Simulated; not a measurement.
# Simulated STM of Pd(110)-(3x1)-S, longbridge site

Wanted: filled- and empty-state images of Pd(110)-(3x1)-S, longbridge site.

Method: plane-wave DFT, PBE, built-in PAW, in the first sound run; inputs show where later runs differ.

This is a report of a sequence of runs, with most program output left out.

### Step 1. Starting point

The cell holds 16 atoms: 15 Pd and 1 S. Cell: a = 3.890 Å, b = 8.252 Å, c = 24.053 Å, α = 90.0°, β = 90.0°, γ = 90.0°. Vacuum lies along c.

### Step 2. Relaxing the slab

The structure is relaxed first, because levels and dipoles at a surface follow the positions of the outer atoms.

Contents of input.yaml:

```yaml
crystal:
  lattice:
    - [3.89, 0.0, 0.0]
    - [0.0, 8.2519361364, 0.0]
    - [0.0, 0.0, 24.0532955901]
  atoms:
    - { symbol: Pd, position: [0.0, 0.0, 0.3533819292] }
    - { symbol: Pd, position: [0.0, 0.33333333, 0.3533819292] }
    - { symbol: Pd, position: [0.0, 0.66666667, 0.3533819292] }
    - { symbol: Pd, position: [0.5, 0.16666667, 0.4105600687] }
    - { symbol: Pd, position: [0.5, 0.5, 0.4105600687] }
    - { symbol: Pd, position: [0.5, 0.83333333, 0.4105600687] }
    - { symbol: Pd, position: [0.0, 0.0, 0.4677382081] }
    - { symbol: Pd, position: [0.0, 0.33333333, 0.4677382081] }
    - { symbol: Pd, position: [0.0, 0.66666667, 0.4677382081] }
    - { symbol: Pd, position: [0.5, 0.16666667, 0.5249163476] }
    - { symbol: Pd, position: [0.5, 0.5, 0.5249163476] }
    - { symbol: Pd, position: [0.5, 0.83333333, 0.5249163476] }
    - { symbol: Pd, position: [0.0, 0.0, 0.582094487] }
    - { symbol: Pd, position: [0.0, 0.33333333, 0.582094487] }
    - { symbol: Pd, position: [0.0, 0.66666667, 0.582094487] }
    - { symbol: S, position: [0.5, 0.0, 0.6466180708] }
kpoints:
  mp_grid: { grid: [7, 4, 1] }
hamiltonian:
  xc: pbe
scf:
  occupations: { method: fermi_dirac, width: 0.1 }
  convergence: { dr2_threshold: 1.0e-08 }
efield:
  axis: 3
  dipole_correction: true
  ramp_position: 0.97
  ramp_width: 0.06
relax:
  f_tol: 0.015
  max_steps: 90
  constraints: [{ sites: [0, 1, 2, 3, 4, 5] }]
output:
  write_potential: true
  write_density: true
  volumetric_format: npy
```

On the command line:

```
$ dft run input.yaml --threads 4 --pin off --max-ram 12288MiB --backend cpu --events-out ev --progress --plain --runs-dir out
```

Wall time 4.3 min (4 threads of Arm Neoverse V2, shared host); peak memory 2.9 GiB.

Relaxation path:

| step | energy less that of the first step (eV) | largest force component (eV/Å) |
| --- | --- | --- |
| 1 | 0.0000 | 1.9794 |
| 2 | -0.5303 | 0.8619 |
| 3 | -0.6124 | 0.0644 |
| 4 | -0.6136 | 0.0405 |
| 5 | -0.6140 | 0.0078 |

The run keeps the 4 symmetry operations that it works with, so distortions that break them were not tested.

The atoms that moved most (Å):

| atom | dx | dy | dz | length |
| --- | --- | --- | --- | --- |
| S16 | 0.000 | 0.000 | -0.367 | 0.367 |
| Pd10 | 0.000 | 0.004 | 0.130 | 0.130 |
| Pd12 | 0.000 | -0.004 | 0.130 | 0.130 |
| Pd13 | 0.000 | 0.000 | 0.116 | 0.116 |
| Pd11 | 0.000 | 0.000 | 0.113 | 0.113 |
| Pd15 | 0.000 | -0.029 | 0.078 | 0.083 |
| Pd14 | 0.000 | 0.029 | 0.078 | 0.083 |
| Pd8 | 0.000 | 0.002 | 0.045 | 0.045 |

Numbers from this step:

- energy at zero smearing: -105489.5576 eV
- work function, upper face: 5.054 eV
- work function, lower face: 4.751 eV
- dipole along the normal: -0.05382 e·Å
- step between the vacuum levels: 0.3034 eV

The relaxation took 5 steps and lowered the energy by 0.61 eV; the largest force on the free atoms ends at 0.0078 eV/Å.

The work function of the upper face is 5.05 eV.

### Step 3. Band densities for the images

This step: plane-wave DFT, PBE, built-in PAW; Tersoff-Hamann images.

In the Tersoff-Hamann model the current follows the density of the states between the Fermi level and the bias, at the tip's place. That density is a faint tail, so the mesh is dense, empty bands are added and converged tightly, and narrow windows give the spectrum.

Contents of input.yaml:

```yaml
crystal:
  lattice:
    - [3.89, 0.0, 0.0]
    - [0.0, 8.2519361364, 0.0]
    - [0.0, 0.0, 24.0532955901]
  atoms:
    - { symbol: Pd, position: [0.0, 0.0, 0.3533819292] }
    - { symbol: Pd, position: [0.0, 0.33333333, 0.3533819292] }
    - { symbol: Pd, position: [0.0, 0.66666667, 0.3533819292] }
    - { symbol: Pd, position: [0.5, 0.16666667, 0.4105600687] }
    - { symbol: Pd, position: [0.5, 0.5, 0.4105600687] }
    - { symbol: Pd, position: [0.5, 0.83333333, 0.4105600687] }
    - { symbol: Pd, position: [0.0, 0.0, 0.4689440399] }
    - { symbol: Pd, position: [0.0, 0.3336126434, 0.4695991796] }
    - { symbol: Pd, position: [0.0, 0.6663873566, 0.4695991796] }
    - { symbol: Pd, position: [0.5, 0.1672026871, 0.5303016325] }
    - { symbol: Pd, position: [0.5, 0.5, 0.5295966141] }
    - { symbol: Pd, position: [0.5, 0.8327973129, 0.5303016325] }
    - { symbol: Pd, position: [0.0, 0.0, 0.5869084399] }
    - { symbol: Pd, position: [0.0, 0.3369046438, 0.5853316187] }
    - { symbol: Pd, position: [0.0, 0.6630953562, 0.5853316187] }
    - { symbol: S, position: [0.5, 0.0, 0.6313735583] }
kpoints:
  mp_grid: { grid: [16, 8, 1] }
hamiltonian:
  xc: pbe
scf:
  occupations: { method: fermi_dirac, width: 0.05 }
  convergence: { dr2_threshold: 1.0e-09 }
  n_extra_bands: 31
efield:
  axis: 3
  dipole_correction: true
  ramp_position: 0.97
  ramp_width: 0.06
output:
  band_densities:
    - { e_range: [-0.05, 0] }
    - { e_range: [-0.4, 0] }
    - { e_range: [-1.2, 0] }
    - { e_range: [0, 0.05] }
    - { e_range: [0, 0.4] }
    - { e_range: [0, 1.2] }
    - { e_range: [-2.0, -1.8] }
    - { e_range: [-1.8, -1.6] }
    - { e_range: [-1.6, -1.4] }
    - { e_range: [-1.4, -1.2] }
    - { e_range: [-1.2, -1.0] }
    - { e_range: [-1.0, -0.8] }
    - { e_range: [-0.8, -0.6] }
    - { e_range: [-0.6, -0.4] }
    - { e_range: [-0.4, -0.2] }
    - { e_range: [-0.2, 0.0] }
    - { e_range: [0.0, 0.2] }
    - { e_range: [0.2, 0.4] }
    - { e_range: [0.4, 0.6] }
    - { e_range: [0.6, 0.8] }
    - { e_range: [0.8, 1.0] }
    - { e_range: [1.0, 1.2] }
    - { e_range: [1.2, 1.4] }
    - { e_range: [1.4, 1.6] }
    - { e_range: [1.6, 1.8] }
    - { e_range: [1.8, 2.0] }
  band_residual_tolerance: 0.0001
  dos: { projected: true, e_range: [-5, 4] }
  write_potential: true
  write_density: true
  volumetric_format: npy
```

It took 5.3 min on 4 threads; peak memory 6.7 GiB; 21 min of CPU time.

Numbers from this step:

```
energy at zero smearing        : -105489.5182 eV
work function, upper face      : 5.073 eV
work function, lower face      : 4.765 eV
dipole along the normal        : -0.05474 e·Å
decay constant at -0.05 V      : 1.307 Å⁻¹
decay constant at -0.4 V       : 1.344 Å⁻¹
decay constant at -1.2 V       : 1.351 Å⁻¹
decay constant at +0.05 V      : 1.257 Å⁻¹
decay constant at +0.4 V       : 1.293 Å⁻¹
decay constant at +1.2 V       : 1.143 Å⁻¹
step between the vacuum levels : 0.3086 eV
```

Tip height over the top atom over a1 and a2. Constant current at the density 4.013e-08 e/Å^3, sample bias +0.05 V.

Ten even steps from '0' (3.83 Å) to '9' (4.82 Å), each cell a mean:
```
888889999999999999999998888
888888899999999999999888888
777888888899999999888888877
777777778888888888887777777
666666677777777777777666666
555555556666666666665555555
444444444444444444444444444
223333333333333333333333332
111111111111111111111111111
000000000000000000000000000
000000000000000000000000000
000000000000000000000000000
111111111111111111111111111
222222222222222222222222222
333344444444444444444444333
444555555555555555555555544
666666666677777777666666666
667777777788888888777777776
777778888888888888888887777
888888889999999999998888888
888888999999999999999988888
888889999999999999999998888
```
Columns: a1 from 0 to 0.963; rows upwards: a2 from 0 to 0.967.

Tip height over the top atom over a1 and a2. Constant current at the density 2.663e-07 e/Å^3, sample bias +0.4 V.

Ten even steps from '_' (4.21 Å) to '@' (4.83 Å), each cell a mean:
```
****########%%%%%%@@@@@@@@@@@@@@@@@@@@%%%%%%########**
**********######%%%%%%%%@@@@@@@@%%%%%%%%######********
++++++++++******########%%%%%%%%########******++++++++
----========++++++++****************++++++++========--
::::::::--------========================--------::::::
..........::::::::::::::::::::::::::::::::::::........
......................................................
______________________________________________________
______________________________________________________
......____________________________________________....
........________________________________________......
......____________________________________________....
______________________________________________________
______________________________________________________
______________________________________________________
................::::::::::::::::::::::::..............
::::::::::::----------============----------::::::::::
------========++++++++++********++++++++++========----
====++++++++******####################******++++++++==
**********######%%%%%%%%%%%%%%%%%%%%%%%%######********
******######%%%%%%@@@@@@@@@@@@@@@@@@@@%%%%%%######****
**########%%%%%%@@@@@@@@@@@@@@@@@@@@@@@@%%%%%%########
```
Columns: a1 from 0 to 0.963; rows upwards: a2 from 0 to 0.967.

Tip height over the top atom over a1 and a2. Constant current at the density 1.282e-06 e/Å^3, sample bias -0.05 V.

Ten even steps from '0' (2.15 Å) to '9' (3.33 Å), each cell a mean:
```
777888899999999999999888877
777888899999999999999888877
777778889999999999998887777
667777788888899888888777776
666667777778888887777776666
555666666666666666666666655
555555555555555555555555555
444444443333333333334444444
444433332221111112223333444
333332221110000001112223333
333322211100000000111222333
333332221110000001112223333
443333322211111111222333334
444444433332222223333444444
555555544444444444444555555
555555566666666666666555555
666666677777777777777666666
666777788888888888888777766
777778888999999999988887777
777788899999999999999888777
777888899999999999999888877
778888899999999999999888887
```
Columns: a1 from 0 to 0.963; rows upwards: a2 from 0 to 0.967.

Tip height over the top atom over a1 and a2. Constant current at the density 2.174e-07 e/Å^3, sample bias -0.4 V.

Values in Å, 12 rows by 16 columns, each cell a mean:
```
4.49 4.51 4.54 4.59 4.63 4.66 4.69 4.71 4.71 4.70 4.68 4.65 4.61 4.57 4.53 4.50
4.50 4.51 4.54 4.58 4.62 4.65 4.68 4.69 4.70 4.69 4.67 4.64 4.61 4.56 4.53 4.50
4.47 4.48 4.50 4.53 4.56 4.59 4.61 4.62 4.62 4.62 4.60 4.58 4.55 4.52 4.49 4.47
4.39 4.40 4.41 4.43 4.44 4.46 4.47 4.48 4.48 4.48 4.47 4.45 4.44 4.42 4.41 4.40
4.28 4.28 4.28 4.28 4.28 4.28 4.28 4.27 4.27 4.27 4.28 4.28 4.28 4.28 4.28 4.28
4.21 4.20 4.20 4.18 4.17 4.15 4.14 4.13 4.12 4.13 4.14 4.16 4.17 4.19 4.20 4.21
4.23 4.23 4.22 4.21 4.20 4.19 4.18 4.17 4.17 4.17 4.18 4.19 4.21 4.22 4.23 4.23
4.33 4.33 4.33 4.34 4.34 4.35 4.35 4.36 4.36 4.36 4.35 4.35 4.34 4.34 4.33 4.33
4.43 4.44 4.45 4.48 4.50 4.52 4.54 4.55 4.55 4.54 4.53 4.51 4.49 4.47 4.45 4.43
4.49 4.50 4.52 4.56 4.59 4.62 4.64 4.66 4.66 4.65 4.64 4.61 4.58 4.54 4.51 4.49
4.50 4.51 4.54 4.59 4.63 4.66 4.69 4.70 4.71 4.70 4.68 4.65 4.61 4.57 4.53 4.50
4.49 4.50 4.54 4.58 4.63 4.66 4.69 4.71 4.71 4.70 4.68 4.65 4.61 4.56 4.52 4.49
```
Columns: a1 from 0 to 0.963; rows upwards: a2 from 0 to 0.967.

Density over a1 and a2. Constant height 4.5 Å over the top atom, sample bias +0.05 V.

Values in units of 1e-8 e/Å³, 12 rows by 16 columns, each cell a mean:
```
6.0 6.2 6.5 7.0 7.6 8.1 8.6 8.9 8.9 8.8 8.4 7.9 7.3 6.8 6.4 6.1
5.0 5.1 5.4 5.8 6.2 6.6 7.0 7.2 7.2 7.1 6.8 6.4 6.0 5.6 5.3 5.1
3.5 3.6 3.7 3.9 4.2 4.4 4.6 4.7 4.7 4.7 4.5 4.3 4.1 3.8 3.6 3.5
2.3 2.3 2.4 2.5 2.6 2.6 2.7 2.8 2.8 2.8 2.7 2.6 2.5 2.4 2.3 2.3
1.4 1.4 1.4 1.4 1.5 1.5 1.5 1.5 1.5 1.5 1.5 1.5 1.4 1.4 1.4 1.4
1.0 1.0 1.0 1.0 1.0 1.0 1.0 1.0 1.0 1.0 1.0 1.0 1.0 1.0 1.0 1.0
1.1 1.1 1.1 1.1 1.1 1.1 1.1 1.1 1.1 1.1 1.1 1.1 1.1 1.1 1.1 1.1
1.7 1.7 1.7 1.8 1.8 1.8 1.9 1.9 1.9 1.9 1.8 1.8 1.8 1.7 1.7 1.7
2.8 2.8 2.9 3.0 3.2 3.3 3.4 3.5 3.5 3.5 3.4 3.3 3.1 3.0 2.8 2.8
4.1 4.2 4.4 4.6 5.0 5.3 5.5 5.7 5.7 5.6 5.4 5.1 4.8 4.5 4.3 4.1
5.5 5.6 5.9 6.4 6.9 7.3 7.8 8.0 8.1 7.9 7.6 7.2 6.7 6.2 5.8 5.6
6.3 6.4 6.7 7.3 7.9 8.4 8.9 9.2 9.3 9.1 8.7 8.2 7.6 7.0 6.6 6.3
```
Columns: a1 from 0 to 0.963; rows upwards: a2 from 0 to 0.967.

Local density of states 4 A over the top atom against energy, zero at the Fermi level; values in e/(Å³ eV):

| energy (eV) | mean over the cell | over S (atom 16) | over Pd (atom 13) |
| --- | --- | --- | --- |
| -1.90 | 5.7e-7 | 2.0e-6 | 5.3e-7 |
| -1.70 | 3.9e-7 | 1.1e-6 | 3.7e-7 |
| -1.50 | 6.7e-7 | 2.4e-6 | 7.2e-7 |
| -1.30 | 7.9e-7 | 3.0e-6 | 6.0e-7 |
| -1.10 | 9.3e-7 | 2.4e-6 | 7.0e-7 |
| -0.90 | 1.9e-6 | 5.7e-6 | 2.3e-6 |
| -0.70 | 1.2e-6 | 3.0e-6 | 1.3e-6 |
| -0.50 | 1.1e-6 | 2.4e-6 | 7.5e-7 |
| -0.30 | 1.7e-6 | 3.8e-6 | 1.3e-6 |
| -0.10 | 2.4e-6 | 4.4e-6 | 2.3e-6 |
| -0.03 | 1.8e-6 | 3.8e-6 | 2.5e-6 |
| 0.03 | 2.8e-6 | 7.3e-6 | 4.2e-6 |
| 0.10 | 2.9e-6 | 7.4e-6 | 4.1e-6 |
| 0.30 | 2.0e-6 | 6.3e-6 | 2.6e-6 |
| 0.50 | 3.5e-6 | 1.3e-5 | 6.6e-6 |
| 0.70 | 5.2e-6 | 1.4e-5 | 8.7e-6 |
| 0.90 | 7.9e-6 | 1.3e-5 | 9.1e-6 |
| 1.10 | 7.5e-6 | 1.1e-5 | 7.7e-6 |
| 1.30 | 1.1e-5 | 2.0e-5 | 1.5e-5 |
| 1.50 | 1.2e-5 | 2.3e-5 | 1.6e-5 |
| 1.70 | 7.9e-6 | 1.7e-5 | 1.2e-5 |
| 1.90 | 7.8e-6 | 1.8e-5 | 1.2e-5 |

States from -1.2 to 0 eV. Table of planar mean of the window's density by height over the top atom:

| height over the top atom (Å) | planar mean of the window's density (e/Å³) |
| --- | --- |
| 1.50 | 0.00177 |
| 1.75 | 8.9e-4 |
| 2.00 | 4.4e-4 |
| 2.25 | 2.2e-4 |
| 2.50 | 1.1e-4 |
| 2.75 | 5.6e-5 |
| 3.00 | 2.8e-5 |
| 3.25 | 1.4e-5 |
| 3.50 | 7.2e-6 |
| 3.75 | 3.7e-6 |
| 4.00 | 1.9e-6 |
| 4.25 | 9.5e-7 |
| 4.50 | 4.9e-7 |
| 4.75 | 2.5e-7 |
| 5.00 | 1.3e-7 |
| 5.25 | 6.6e-8 |
| 5.50 | 3.4e-8 |
| 5.75 | 1.8e-8 |
| 6.00 | 9.2e-9 |
| 6.25 | 4.8e-9 |
| 6.50 | 2.5e-9 |
| 6.75 | 1.3e-9 |
| 7.00 | 6.8e-10 |

Projected DOS per atom over height of the atomic layer and energy from the Fermi level. Layers: Pd3 Pd3 Pd3 Pd3 Pd3 S from below.

Ten even steps from '_' (0.01 states/eV) to '@' (3.42 states/eV), each cell a mean:
```
____________
____________
____________
____________
____________
____________
__________..
__________..
__________..
==++====----
@@##**####--
##++--++**..
##++**==**..
%%--==--++..
##++++****..
##++##****..
++++++++==..
++%%==**++..
::======::..
::++##++--::
..++##++----
__..::::::--
```
Columns: height of the atomic layer (Å) from 8.5 to 15.2 (not evenly spaced); rows upwards: energy from the Fermi level (eV) from -4.97 to 3.92.

Band density in the cb plane at fractional x = 0.500, with atoms of Pd and S within 0.2 Å of it.

Ten steps, logarithmic in the rise over the least value, from '0' (0.00 × 1e-2 Å⁻³) to '9' (8.97 × 1e-2 Å⁻³), each cell a mean:
```
00000011222100012321024454310000000000000000
00000014665310136763124565310000000000000000
00000025897510257974112443210000000000000000
00000025897411357975201222100000000000000000
00000025787410247974200010000000000000000000
00000013565310136752100000000000000000000000
00000001122100012220000000000000000000000000
00000001121000012221000000000000000000000000
00000012454210135652000000000000000000000000
00000025787420247974100000000000000000000000
00000036998620368986200000000000000000000000
00000026898520358975200000000000000000000000
00000014676310137863100000000000000000000000
00000001333100013431000000000000000000000000
00000000111000001110000000000000000000000000
00000012344200024531000000000000000000000000
00000024677410147863100000000000000000000000
00000025897410257975200111100000000000000000
00000025897411368975202333210000000000000000
00000025787410247873113554310000000000000000
00000013444210124542024565310000000000000000
00000001111000011110023223210000000000000000
```
Columns run along c (16.0 Å, from fractional 0.28 to 0.94 of the cell), rows up along b (8.3 Å). Atoms in or near the plane, at fractional coordinates: Pd at (0.41, 0.17), Pd at (0.41, 0.50), Pd at (0.41, 0.83), Pd at (0.53, 0.17), Pd at (0.53, 0.50), Pd at (0.53, 0.83), S at (0.63, 0.00).

Band density in the cb plane at fractional x = 0.500, with atoms of Pd and S within 0.2 Å of it.

Ten steps, logarithmic in the rise over the least value, from '0' (0.00 Å⁻³) to '9' (0.70 Å⁻³), each cell a mean:
```
00000112333100013331124555310000000000000000
00000124676410246764124666420000000000000000
00000136898521368986213554310000000000000000
00000136898621378986301232210000000000000000
00000136898521368985200111100000000000000000
00000014665310146753100000000000000000000000
00000001232100012321000000000000000000000000
00000001222100012221000000000000000000000000
00000014565310246653100000000000000000000000
00000136898621368986200000000000000000000000
00000137999630379996310000000000000000000000
00000137999631379996310000000000000000000000
00000025777520257875200000000000000000000000
00000012443210124442100000000000000000000000
00000001121100011211000000000000000000000000
00000013444210124542000000000000000000000000
00000025787520257874100111000000000000000000
00000136898621368986301222100000000000000000
00000136898621368986312443210000000000000000
00000135788521257875214565320000000000000000
00000113454310134542124666420000000000000000
00001011221100011110124324310000000000000000
```
Columns run along c (16.0 Å, from fractional 0.28 to 0.94 of the cell), rows up along b (8.3 Å). Atoms in or near the plane, at fractional coordinates: Pd at (0.41, 0.17), Pd at (0.41, 0.50), Pd at (0.41, 0.83), Pd at (0.53, 0.17), Pd at (0.53, 0.50), Pd at (0.53, 0.83), S at (0.63, 0.00).

Band density in the cb plane at fractional x = 0.500, with atoms of Pd and S within 0.2 Å of it.

Ten steps, logarithmic in the rise over the least value, from '0' (0.0 Å⁻³) to '9' (1.7 Å⁻³), each cell a mean:
```
00001112333210123331124445420000000000000000
00001135776421257764224555310000000000000000
00001247999731479986322443210000000000000000
00001258999741479997411222100000000000000000
00001247898631368986311111000000000000000000
00001124666421246664210000000000000000000000
00001112333200122321100000000000000000000000
00001111232100122321111000000000000000000000
00001124565421246654211000000000000000000000
00001247898631378986311000000000000000000000
00001258999741489997421000000000000000000000
00001247999731479997421000000000000000000000
00001135777521357875311000000000000000000000
00001112444210134432111000000000000000000000
00001111222100012221000000000000000000000000
00001113454310134543110000000000000000000000
00001136787521357875310000000000000000000000
00001247999731479997411111100000000000000000
00001247999741479997412332210000000000000000
00001236888631368875323454310000000000000000
00001123555310135543124555320000000000000000
00011111222100112211123224320000000000000000
```
Columns run along c (16.0 Å, from fractional 0.28 to 0.94 of the cell), rows up along b (8.3 Å). Atoms in or near the plane, at fractional coordinates: Pd at (0.41, 0.17), Pd at (0.41, 0.50), Pd at (0.41, 0.83), Pd at (0.53, 0.17), Pd at (0.53, 0.50), Pd at (0.53, 0.83), S at (0.63, 0.00).

By hand: a state at energy E under a flat barrier decays with κ = 0.512 √(barrier in eV) Å⁻¹. For the window at +0.05 V the mean barrier is 5.07 − (+0.03) = 5.05 eV, so κ = 1.15 Å⁻¹ for states at the zone centre; the fit gives 1.26 Å⁻¹. It is larger, as for states with momentum along the surface, which decay faster.

Over the biases and setpoints the corrugation runs from 0.43 to 1.5 Å.

(Continued in part 2 of 2.)

[Logs are printed without paths, hosts, clocks, repeated set-up lines and the standing remarks that a program may print on its own settings, such as how far it seeks lower states.]

[Hosts, paths, dates, database ids (printed as entryN), source tags and the programs' standing remarks are cut or masked in the printed files.]
